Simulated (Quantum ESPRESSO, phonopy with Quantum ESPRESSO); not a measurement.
# Grüneisen parameters and expansion of PN (hypothetical, Fm-3m), part 4 of 6

Wanted: mode Grüneisen parameters of PN (hypothetical) and a free-energy fit over volumes. The crystal structure is hypothetical: it was made by swapping elements on a known structure type.

Quantum ESPRESSO 7.5; DFT PBE, scalar-relativistic, plane waves, GBRV ultrasoft pseudopotentials.

So far. Step 3 (Finding the static equilibrium): After the last step pw.x solved the final cell once more on a basis chosen for it, which moves the energy without moving the atoms. Step 4 (Self-consistent run): On a basis chosen for the relaxed cell the pressure is -0.0030 GPa, small enough for phonons.

## Step 5: A displaced supercell, k-mesh 6×6×6

One atom (for the harmonic constants) or a pair of atoms (for the cubic ones) is moved by a few hundredths of an ångström; the forces on all atoms give a column of force constants. The threshold is tight because the forces are small.

System of this step: PN (hypothetical). The structure is orthorhombic, space group Imm2 (No. 44). The conventional cell has a = 6.153 Å, b = 8.702 Å, c = 6.153 Å, α = 90.00°, β = 90.00°, γ = 90.00°. Nearest to P lie 6 N at 2.18 Å. P has 6 N at 2.16 to 2.18 Å nearest. P has 6 N at 2.18 to 2.19 Å nearest. Nearest to N lie 6 P at 2.16 to 2.19 Å. Nearest to N lie 6 P at 2.18 Å. Farther neighbours and most contacts between anions are not listed.

The input, disp-00002.in:

```
 &control
    calculation='scf',
    prefix='x',
    outdir='./tmp',
    pseudo_dir='./pseudo',
    tprnfor=.true.,
    disk_io='none',
 /
 &system
    ibrav=0,
    nat=16,
    ntyp=2,
    ecutwfc=45.0,
    ecutrho=270.0,
    occupations='smearing',
    smearing='mv',
    degauss=0.02,
 /
 &electrons
    conv_thr=1.0d-11,
    mixing_beta=0.7,
    electron_maxstep=100,
 /
ATOMIC_SPECIES
 P      30.9738  P.upf
 N      14.0070  N.upf
CELL_PARAMETERS angstrom
     3.076706287    1.776337186    5.024240333
    -3.076706287    1.776337186    5.024240333
     0.000000000   -3.552674423    5.024240315
ATOMIC_POSITIONS crystal
 P      0.250000000   0.250000000   0.250000000
 P      0.750000000   0.250000000   0.250000000
 P      0.250000000   0.750000000   0.250000000
 P      0.750000000   0.750000000   0.250000000
 P      0.250000000   0.250000000   0.750000000
 P      0.750000000   0.250000000   0.750000000
 P      0.250000000   0.750000000   0.750000000
 P      0.750000000   0.750000000   0.750000000
 N      0.003250229   0.000000000   0.000000000
 N      0.500000000   0.000000000   0.000000000
 N      0.000000000   0.500000000   0.000000000
 N      0.500000000   0.500000000   0.000000000
 N      0.000000000   0.000000000   0.500000000
 N      0.500000000   0.000000000   0.500000000
 N      0.000000000   0.500000000   0.500000000
 N      0.500000000   0.500000000   0.500000000
K_POINTS automatic
 6 6 6 0 0 0
```

Run with:

```sh
$ OMP_NUM_THREADS=1 mpirun -n 4 pw.x -nk 4 -in disp-00002.in > disp-00002.out
```

Output:

```text
[banner, memory and clock lines left out]
Program PWSCF v.7.5

     Message from routine setup:
     using ibrav=0 with symmetry is DISCOURAGED, use correct ibrav instead

     G-vector sticks info

     bravais-lattice index     =            0
     lattice parameter (alat)  =      11.6283  a.u.
     unit-cell volume          =    1111.8078 (a.u.)^3
     number of atoms/cell      =           16
     number of atomic types    =            2
     number of electrons       =        80.00
     number of Kohn-Sham states=           48
     kinetic-energy cutoff     =      45.0000  Ry
     charge density cutoff     =     270.0000  Ry
     scf convergence threshold =      1.0E-11
     mixing beta               =       0.7000
     number of iterations used =            8  plain     mixing
     Exchange-correlation= SLA  PW   PBE  PBE
                           (   1   4   3   4   0   0   0)

     celldm(1)=  11.628264  celldm(2)=   0.000000  celldm(3)=   0.000000
     celldm(4)=   0.000000  celldm(5)=   0.000000  celldm(6)=   0.000000

     crystal axes: (cart. coord. in units of alat)
               a(1) = (   0.500000   0.288675   0.816497 )
               a(2) = (  -0.500000   0.288675   0.816497 )
               a(3) = (   0.000000  -0.577350   0.816497 )

     reciprocal axes: (cart. coord. in units 2 pi/alat)
               b(1) = (  1.000000  0.577350  0.408248 )
               b(2) = ( -1.000000  0.577350  0.408248 )
               b(3) = ( -0.000000 -1.154701  0.408248 )

     PseudoPot. # 1 for P  read from file:
     ./pseudo/P.upf
     Pseudo is Ultrasoft + core correction, Zval =  5.0
     Using radial grid of  903 points,  6 beta functions with:
                l(1) =   0
                l(2) =   0
                l(3) =   1
                l(4) =   1
                l(5) =   2
                l(6) =   2
     Q(r) pseudized with  8 coefficients,  rinner =    1.300   1.300   1.300
                                                       1.300   1.300

     PseudoPot. # 2 for N  read from file:
     ./pseudo/N.upf
     Pseudo is Ultrasoft + core correction, Zval =  5.0
     Using radial grid of  729 points,  4 beta functions with:
                l(1) =   0
                l(2) =   0
                l(3) =   1
                l(4) =   1
     Q(r) pseudized with  8 coefficients,  rinner =    0.900   0.900   0.900

     atomic species   valence    mass     pseudopotential
     P                 5.00    30.97380     P ( 1.00)
     N                 5.00    14.00700     N ( 1.00)

      2 Sym. Ops. (no inversion) found

   Cartesian axes

     site n.     atom                  positions (alat units)
         1        P      tau(   1) = (   0.0000000  -0.0000000   0.6123724  )
         2        P      tau(   2) = (   0.2500000   0.1443376   1.0206207  )
         3        P      tau(   3) = (  -0.2500000   0.1443376   1.0206207  )
         4        P      tau(   4) = (   0.0000000   0.2886751   1.4288690  )
         5        P      tau(   5) = (   0.0000000  -0.2886751   1.0206207  )
         6        P      tau(   6) = (   0.2500000  -0.1443376   1.4288690  )
         7        P      tau(   7) = (  -0.2500000  -0.1443376   1.4288690  )
         8        P      tau(   8) = (   0.0000000  -0.0000000   1.8371173  )
         9        N      tau(   9) = (   0.0016251   0.0009383   0.0026538  )
        10        N      tau(  10) = (   0.2500000   0.1443376   0.4082483  )
        11        N      tau(  11) = (  -0.2500000   0.1443376   0.4082483  )
        12        N      tau(  12) = (   0.0000000   0.2886751   0.8164966  )
        13        N      tau(  13) = (   0.0000000  -0.2886751   0.4082483  )
        14        N      tau(  14) = (   0.2500000  -0.1443376   0.8164966  )
        15        N      tau(  15) = (  -0.2500000  -0.1443376   0.8164966  )
        16        N      tau(  16) = (   0.0000000  -0.0000000   1.2247449  )

     number of k points=    68  Marzari-Vanderbilt smearing, width (Ry)=  0.0200
                       cart. coord. in units 2pi/alat
        k(    1) = (   0.0000000   0.0000000   0.0000000), wk =   0.0092593
        k(    2) = (  -0.0000000  -0.1924501   0.0680414), wk =   0.0370370
        k(    3) = (  -0.0000000  -0.3849002   0.1360828), wk =   0.0370370
        k(    4) = (   0.0000000   0.5773503  -0.2041241), wk =   0.0185185
        k(    5) = (  -0.1666667  -0.0962250   0.1360828), wk =   0.0185185
        k(    6) = (  -0.1666667  -0.2886751   0.2041241), wk =   0.0370370
        k(    7) = (  -0.1666667   0.6735753  -0.1360828), wk =   0.0370370
        k(    8) = (  -0.1666667   0.4811252  -0.0680414), wk =   0.0370370
        k(    9) = (  -0.1666667   0.2886751   0.0000000), wk =   0.0185185
        k(   10) = (  -0.3333333  -0.1924501   0.2721655), wk =   0.0185185
        k(   11) = (  -0.3333333   0.7698004  -0.0680414), wk =   0.0370370
        k(   12) = (  -0.3333333   0.5773503   0.0000000), wk =   0.0185185
        k(   13) = (   0.5000000   0.2886751  -0.4082483), wk =   0.0092593
        k(   14) = (  -0.0000000  -0.0000000   0.2041241), wk =   0.0185185
        k(   15) = (  -0.0000000  -0.1924501   0.2721655), wk =   0.0370370
        k(   16) = (  -0.0000000   0.7698004  -0.0680414), wk =   0.0370370
[...]
k(   61) = (  -0.5000000   0.4811252  -0.2721655), wk =   0.0370370
        k(   62) = (  -0.1666667  -0.6735753  -0.2721655), wk =   0.0370370
        k(   63) = (  -0.3333333  -0.5773503  -0.2041241), wk =   0.0185185
        k(   64) = (  -0.5000000   0.2886751  -0.2041241), wk =   0.0370370
        k(   65) = (  -0.8333333  -0.4811252   0.0680414), wk =   0.0185185
        k(   66) = (  -0.6666667  -0.3849002   0.1360828), wk =   0.0185185
        k(   67) = (  -0.8333333   0.4811252  -0.2721655), wk =   0.0370370
        k(   68) = (  -0.1666667  -0.8660254  -0.2041241), wk =   0.0185185

     Dense  grid:    83323 G-vectors     FFT dimensions: (  64,  64,  64)

     Smooth grid:    45239 G-vectors     FFT dimensions: (  50,  50,  50)

     Initial potential from superposition of free atoms

     starting charge      79.9986, renormalised to      80.0000
     Starting wfcs are   64 randomized atomic wfcs

     per-process dynamical memory:   151.7 Mb

     Self-consistent Calculation

     iteration #  1     ecut=    45.00 Ry     beta= 0.70
     Davidson diagonalization with overlap
     ethr =  1.00E-02,  avg # of iterations =  2.0

     total energy              =    -282.61170857 Ry
     estimated scf accuracy    <       2.44421245 Ry

     iteration #  2     ecut=    45.00 Ry     beta= 0.70
[...]
k =-0.1667 0.4811-0.0680 (  5669 PWs)   bands (ev):

[...]
k =-0.1667 0.2887 0.0000 (  5677 PWs)   bands (ev):

[...]
k =-0.3333-0.1925 0.2722 (  5638 PWs)   bands (ev):

[...]
k =-0.3333 0.7698-0.0680 (  5666 PWs)   bands (ev):

[...]
k =-0.3333 0.5774 0.0000 (  5700 PWs)   bands (ev):

[...]
k = 0.5000 0.2887-0.4082 (  5658 PWs)   bands (ev):

[...]
k =-0.0000-0.0000 0.2041 (  5708 PWs)   bands (ev):

[...]
k =-0.0000-0.1925 0.2722 (  5677 PWs)   bands (ev):

[...]
k =-0.0000 0.7698-0.0680 (  5669 PWs)   bands (ev):

[...]
k =-0.0000 0.5774 0.0000 (  5662 PWs)   bands (ev):

[...]
k =-0.0000 0.3849 0.0680 (  5659 PWs)   bands (ev):

[...]
k =-0.1667-0.0962 0.3402 (  5659 PWs)   bands (ev):

[...]
k =-0.1667 0.8660 0.0000 (  5662 PWs)   bands (ev):

[...]
k =-0.1667 0.6736 0.0680 (  5658 PWs)   bands (ev):

[...]
k =-0.1667 0.4811 0.1361 (  5662 PWs)   bands (ev):

[...]
k = 0.6667 0.3849-0.3402 (  5666 PWs)   bands (ev):

[...]
k = 0.6667 0.1925-0.2722 (  5672 PWs)   bands (ev):

[...]
k = 0.6667 0.0000-0.2041 (  5658 PWs)   bands (ev):

[...]
k = 0.5000 0.2887-0.2041 (  5666 PWs)   bands (ev):

[...]
k =-0.0000-0.0000 0.4082 (  5678 PWs)   bands (ev):

[...]
k =-0.0000 0.9623 0.0680 (  5669 PWs)   bands (ev):

[...]
k =-0.0000 0.7698 0.1361 (  5700 PWs)   bands (ev):

[...]
k = 0.8333 0.4811-0.2722 (  5662 PWs)   bands (ev):

[...]
k = 0.8333 0.2887-0.2041 (  5658 PWs)   bands (ev):

[...]
k = 0.0000 0.0000-0.6124 (  5624 PWs)   bands (ev):

[...]
k = 0.1667 0.0962 0.0680 (  5708 PWs)   bands (ev):

[...]
k = 0.3333 0.1925 0.1361 (  5678 PWs)   bands (ev):

[...]
k =-0.5000-0.2887-0.2041 (  5624 PWs)   bands (ev):

[...]
k = 0.1667-0.0962 0.1361 (  5709 PWs)   bands (ev):

[...]
k = 0.3333-0.0000 0.2041 (  5659 PWs)   bands (ev):

[...]
k =-0.1667 0.2887 0.2041 (  5659 PWs)   bands (ev):

[...]
k =-0.5000-0.4811-0.1361 (  5662 PWs)   bands (ev):

[...]
k = 0.6667-0.1925-0.1361 (  5662 PWs)   bands (ev):

[...]
k =-0.3333-0.3849-0.0680 (  5669 PWs)   bands (ev):

[...]
k = 0.5000-0.0962-0.0680 (  5669 PWs)   bands (ev):

[...]
k =-0.1667-0.2887-0.0000 (  5677 PWs)   bands (ev):

[...]
k = 0.3333-0.1925 0.2722 (  5638 PWs)   bands (ev):

[...]
k =-0.5000-0.6736-0.0680 (  5666 PWs)   bands (ev):

[...]
k = 0.8333-0.0962-0.0680 (  5666 PWs)   bands (ev):

[...]
k =-0.3333-0.5774-0.0000 (  5700 PWs)   bands (ev):

[...]
k =-0.5000 0.2887-0.4082 (  5658 PWs)   bands (ev):

[...]
k = 0.1667 0.0962 0.2722 (  5677 PWs)   bands (ev):

[...]
k =-0.6667-0.3849-0.0680 (  5669 PWs)   bands (ev):

[...]
k =-0.5000-0.2887-0.0000 (  5662 PWs)   bands (ev):

[...]
k =-0.3333-0.1925 0.0680 (  5659 PWs)   bands (ev):

[...]
k = 0.1667-0.0962 0.3402 (  5659 PWs)   bands (ev):

[...]
k =-0.6667-0.5774-0.0000 (  5662 PWs)   bands (ev):

[...]
k = 0.8333-0.2887-0.0000 (  5662 PWs)   bands (ev):

[...]
k =-0.5000-0.4811 0.0680 (  5658 PWs)   bands (ev):

[...]
k = 0.6667-0.1925 0.0680 (  5658 PWs)   bands (ev):

[...]
k =-0.3333-0.3849 0.1361 (  5662 PWs)   bands (ev):

[...]
k = 0.5000-0.0962 0.1361 (  5662 PWs)   bands (ev):

[...]
k =-0.6667 0.3849-0.3402 (  5666 PWs)   bands (ev):

[...]
k =-0.5000 0.4811-0.2722 (  5672 PWs)   bands (ev):

[...]
k =-0.1667-0.6736-0.2722 (  5672 PWs)   bands (ev):

[...]
k =-0.3333-0.5774-0.2041 (  5658 PWs)   bands (ev):

[...]
k =-0.5000 0.2887-0.2041 (  5666 PWs)   bands (ev):

[...]
k =-0.8333-0.4811 0.0680 (  5669 PWs)   bands (ev):

[...]
k =-0.6667-0.3849 0.1361 (  5700 PWs)   bands (ev):

[...]
k =-0.8333 0.4811-0.2722 (  5662 PWs)   bands (ev):

[...]
8.8170   9.1379   9.1743   9.1821   9.7512   9.7654  11.2462  11.6105
    13.3416  13.4263  13.5754  13.9980  14.0043  14.7541  14.7647  14.9034

          k =-0.1667-0.8660-0.2041 (  5658 PWs)   bands (ev):

    -6.3141  -6.2978  -5.3873  -5.3723  -3.9468  -3.9409  -3.6059  -3.5997
     0.3081   0.3166   0.5894   0.5932   1.8422   1.8447   2.6964   2.7108
     3.6410   3.6446   4.4425   4.4576   5.3831   5.3840   5.9676   5.9776
     6.0655   6.0674   6.7609   6.7729   7.0006   7.0087   8.3714   8.3758
     9.4498   9.4587   9.8740   9.9008  10.5445  10.5574  11.2281  11.2358
    13.0790  13.0858  13.3566  13.3571  13.9394  13.9477  14.4584  14.4669

     the Fermi energy is    12.1799 ev

!    total energy              =    -283.93855696 Ry
     estimated scf accuracy    <          1.7E-12 Ry
     smearing contrib. (-TS)   =      -0.00037715 Ry
     internal energy E=F+TS    =    -283.93817982 Ry

     The total energy is F=E-TS. E is the sum of the following terms:
     one-electron contribution =      51.42576335 Ry
     hartree contribution      =      29.94793429 Ry
     xc contribution           =     -89.25931644 Ry
     ewald contribution        =    -276.05256102 Ry

     convergence has been achieved in  24 iterations

     Forces acting on atoms (cartesian axes, Ry/au):

     atom    1 type  1   force =    -0.00008688   -0.00005016   -0.00015646
     atom    2 type  1   force =     0.00011775    0.00006798    0.00018288
     atom    3 type  1   force =    -0.00231380    0.00150337   -0.00177070
     atom    4 type  1   force =     0.00008314   -0.00267647   -0.00179080
     atom    5 type  1   force =     0.00014506   -0.00275550   -0.00177070
     atom    6 type  1   force =    -0.00227633    0.00141024   -0.00179080
     atom    7 type  1   force =     0.00011001    0.00006351    0.00018906
     atom    8 type  1   force =    -0.00009874   -0.00005701   -0.00014665
     atom    9 type  2   force =     0.00048526    0.00028017    0.00079243
     atom   10 type  2   force =     0.00036267    0.00020939    0.00059222
     atom   11 type  2   force =     0.00011504    0.00019590    0.00044446
     atom   12 type  2   force =     0.00036194    0.00007949    0.00033444
     atom   13 type  2   force =     0.00022717    0.00000168    0.00044446
     atom   14 type  2   force =     0.00024981    0.00027370    0.00033444
     atom   15 type  2   force =     0.00022717    0.00013116    0.00037097
     atom   16 type  2   force =     0.00229074    0.00132256    0.00374076

     Total force =     0.008129     Total SCF correction =     0.000002
     Message from routine punch:
     Nothing written, as per user request (disk_io='none')
```

It took 5 min on 4 MPI ranks of Intel Xeon at 2.70GHz, shared host; 20 min of CPU time.

This step gave:

```
gap on the k-mesh : 0.1713 eV
```

Force by atom:

```tsv
atom	x (eV/Å)	y (eV/Å)	z (eV/Å)	size
P1	-0.002	-0.001	-0.004	0.005
P2	0.003	0.002	0.005	0.006
P3	-0.059	0.039	-0.046	0.084
P4	0.002	-0.069	-0.046	0.083
P5	0.004	-0.071	-0.046	0.084
P6	-0.059	0.036	-0.046	0.083
P7	0.003	0.002	0.005	0.006
P8	-0.003	-0.001	-0.004	0.005
N9	0.012	0.007	0.020	0.025
N10	0.009	0.005	0.015	0.019
N11	0.003	0.005	0.011	0.013
N12	0.009	0.002	0.009	0.013
N13	0.006	0.000	0.011	0.013
N14	0.006	0.007	0.009	0.013
N15	0.006	0.003	0.010	0.012
N16	0.059	0.034	0.096	0.118
```

## Step 6: Forces on a displaced cell, k-mesh 6×6×6

One atom (for the harmonic constants) or a pair of atoms (for the cubic ones) is moved by a few hundredths of an ångström; the forces on all atoms give a column of force constants. The threshold is tight because the forces are small.

disp-00001.in, as its differences from disp-00002.in of step 5:

```diff
@@ -31,3 +31,3 @@
 ATOMIC_POSITIONS crystal
- P      0.250000000   0.250000000   0.250000000
+ P      0.253250229   0.250000000   0.250000000
  P      0.750000000   0.250000000   0.250000000
@@ -39,3 +39,3 @@
  P      0.750000000   0.750000000   0.750000000
- N      0.003250229   0.000000000   0.000000000
+ N      0.000000000   0.000000000   0.000000000
  N      0.500000000   0.000000000   0.000000000
```

Run with:

```sh
$ OMP_NUM_THREADS=1 mpirun -n 4 pw.x -nk 4 -in disp-00001.in > disp-00001.out
```

Output:

```text
[banner, memory and clock lines left out]
Program PWSCF v.7.5

     Message from routine setup:
     using ibrav=0 with symmetry is DISCOURAGED, use correct ibrav instead

     G-vector sticks info

     bravais-lattice index     =            0
     lattice parameter (alat)  =      11.6283  a.u.
     unit-cell volume          =    1111.8078 (a.u.)^3
     number of atoms/cell      =           16
     number of atomic types    =            2
[...]
atom    2 type  1   force =     0.00223975    0.00129312    0.00365756
     atom    3 type  1   force =    -0.00165616   -0.00016928    0.00178844
[...]
atom   15 type  2   force =     0.00009113    0.00005261    0.00020402
     atom   16 type  2   force =    -0.00009349   -0.00005397   -0.00015081

     Total force =     0.011158     Total SCF correction =     0.000003
     Message from routine punch:
     Nothing written, as per user request (disk_io='none')
[key lines of the parts left out:]
!    total energy              =    -283.93850461 Ry
the Fermi energy is    12.1799 ev
convergence has been achieved in  25 iterations
```

Elapsed: 5.1 min, on 4 MPI ranks; 20 min of CPU time.

## Step 7: Phonons, k-mesh 12×12×12, supercell k mesh 6×6×6

This step: DFT PBE, scalar-relativistic, plane waves, GBRV ultrasoft pseudopotentials (phonopy with Quantum ESPRESSO 4.10.0 / 7.5).

It took 5.1 min on 8 threads.

Numbers from this step:

```
point group                  : m-3m
highest frequency            : 477.9 cm⁻¹
lowest frequency on the path : -559.6 cm⁻¹
Γ frequencies                : -559.6, -559.6, -559.6, 0, 0, 0 cm⁻¹ (negative: imaginary)
```

Phonopy, no LO-TO term. The phonon branches at the labelled points (cm⁻¹):

```tsv
point	branch 1	branch 2	branch 3	branch 4	branch 5	branch 6
Γ	-560	-560	-560	0	0	0
halfway	-458	-458	-289	66	299	299
X	-485	-485	-475	265	265	380
halfway	-458	-455	-448	266	291	393
U	-408	-385	-340	262	339	421
jump to K	-408	-385	-339	262	339	421
halfway	-404	-303	-212	87	311	371
Γ	-560	-560	-560	0	0	0
halfway	-395	-395	-336	215	215	349
L	103	103	289	289	322	478
halfway	-298	-280	152	190	375	447
W	-409	-409	-210	-54	402	402
halfway	-450	-441	-402	236	329	400
X	-485	-485	-475	265	265	380
```

The phonon branches as a text plot (rows in cm⁻¹):

```
    456 |                  ***                 ********
    413 |              ****   **             **        ********
    370 |          ****    ***  *           *        ***   **  **
    327 |       ***      **   ***                ****        **
    283 |     **  *********      **        *   ******          **
    240 |    *  **         *                 **     **       ***
    197 |  **               **     **    ** *  *      *
    154 |                                  *          **    *
    110 | *                 **** **  *  ***      *      *  *
     67 |     **                *  **   *         **
     24 | ***                 **     *            **
    -19 |*                            **                 *
    -62 |    *                                  *      *  *
   -106 |                                           *
   -149 |                                           *   *
   -192 |                  *  ***            ***     *   **
   -235 |                   **                       *     *
   -279 |     **                                      *
   -322 |       **        **    *           ***        *    *
   -365 |    *           ******* **                    **
   -408 |         *     ***     ***         *            *****
   -452 |  ** ******* ***        **        *                 ****
   -495 |    *     ****            **    **                    **
   -538 |****                        ******
         Γ           X  U|K            Γ         L        W     X
```

Phonopy on the run's constants, 21x21x21 mesh, Gaussian sigma 7.6 cm⁻¹. Modes against wavenumber; read off at these points; values in 1/cm⁻¹/cell:

```tsv
wavenumber (cm⁻¹)	N	P
-550.0	3.3e-4	1.5e-4
-525.0	7.3e-4	3.6e-4
-500.0	0.00104	5.5e-4
-475.0	0.00237	0.00140
-450.0	0.00518	0.00327
-425.0	0.00625	0.00415
-400.0	0.00746	0.00519
-394.5	0.00739	0.00524
-375.0	0.00668	0.00493
-350.0	0.00605	0.00467
-325.0	0.00471	0.00363
-300.0	0.00385	0.00335
-275.0	0.00374	0.00276
-250.0	0.00349	0.00298
-225.0	0.00251	0.00208
-212.7	0.00309	0.00222
-200.0	0.00241	0.00210
-175.0	0.00209	0.00173
-150.0	0.00144	9.5e-4
-125.0	0.00175	0.00134
-100.0	7.4e-4	5.0e-4
-75.0	6.5e-4	4.8e-4
-50.0	6.4e-4	6.6e-4
-25.0	4.2e-4	1.0e-4
0.0	4.5e-5	2.0e-5
25.0	1.7e-4	5.2e-4
50.0	7.4e-4	0.00117
75.0	0.00153	0.00162
100.0	0.00183	0.00156
103.8	0.00205	0.0017
125.0	0.00136	0.00154
150.0	0.00257	0.00209
175.0	0.00282	0.00215
200.0	0.00346	0.00277
225.0	0.00387	0.00302
250.0	0.00462	0.00418
265.5	0.0054	0.00514
275.0	0.00522	0.00517
300.0	0.00433	0.00537
312.6	0.00518	0.00712
325.0	0.00472	0.00721
350.0	0.00462	0.00748
359.7	0.00473	0.00789
375.0	0.00424	0.00709
400.0	0.00363	0.00641
425.0	0.00348	0.00660
450.0	0.00165	0.00479
475.0	1.7e-4	0.00157
500.0	0	3.5e-6
```

No LO-TO term. The modes at Γ (shares of kinetic energy by element, %) (negative means imaginary):

```tsv
mode	frequency (cm⁻¹)	symmetry	P %	N %
1	-559.6	T1u	31	69
2	-559.6	T1u	31	69
3	-559.6	T1u	31	69
4	0.0	T1u	69	31
5	0.0	T1u	69	31
6	0.0	T1u	69	31
```

Displacements in mode 3 (-559.6 cm⁻¹), the largest set to 1:
```
P1   0.00  0.35 -0.45
N2   0.00 -0.76  1.00
```

The lowest frequency on the path is -560 cm⁻¹, so the cell is unstable here at these settings (gap near zero, smearing on, k-mesh not tested) and gives no valid free energy.

The time given is that of the 2 pw.x runs on displaced cells behind this step.

(Continued in part 5 of 6.)

[Logs are printed without paths, hosts, clocks, repeated set-up lines and the standing remarks that a program may print on its own settings, such as how far it seeks lower states.]

[Hosts, paths, dates, database ids (printed as entryN), source tags and the programs' standing remarks are cut or masked in the printed files.]

[A step with changed settings may run another functional than the one named; its input shows which.]

[Of the runs on displaced cells, only some may be shown.]
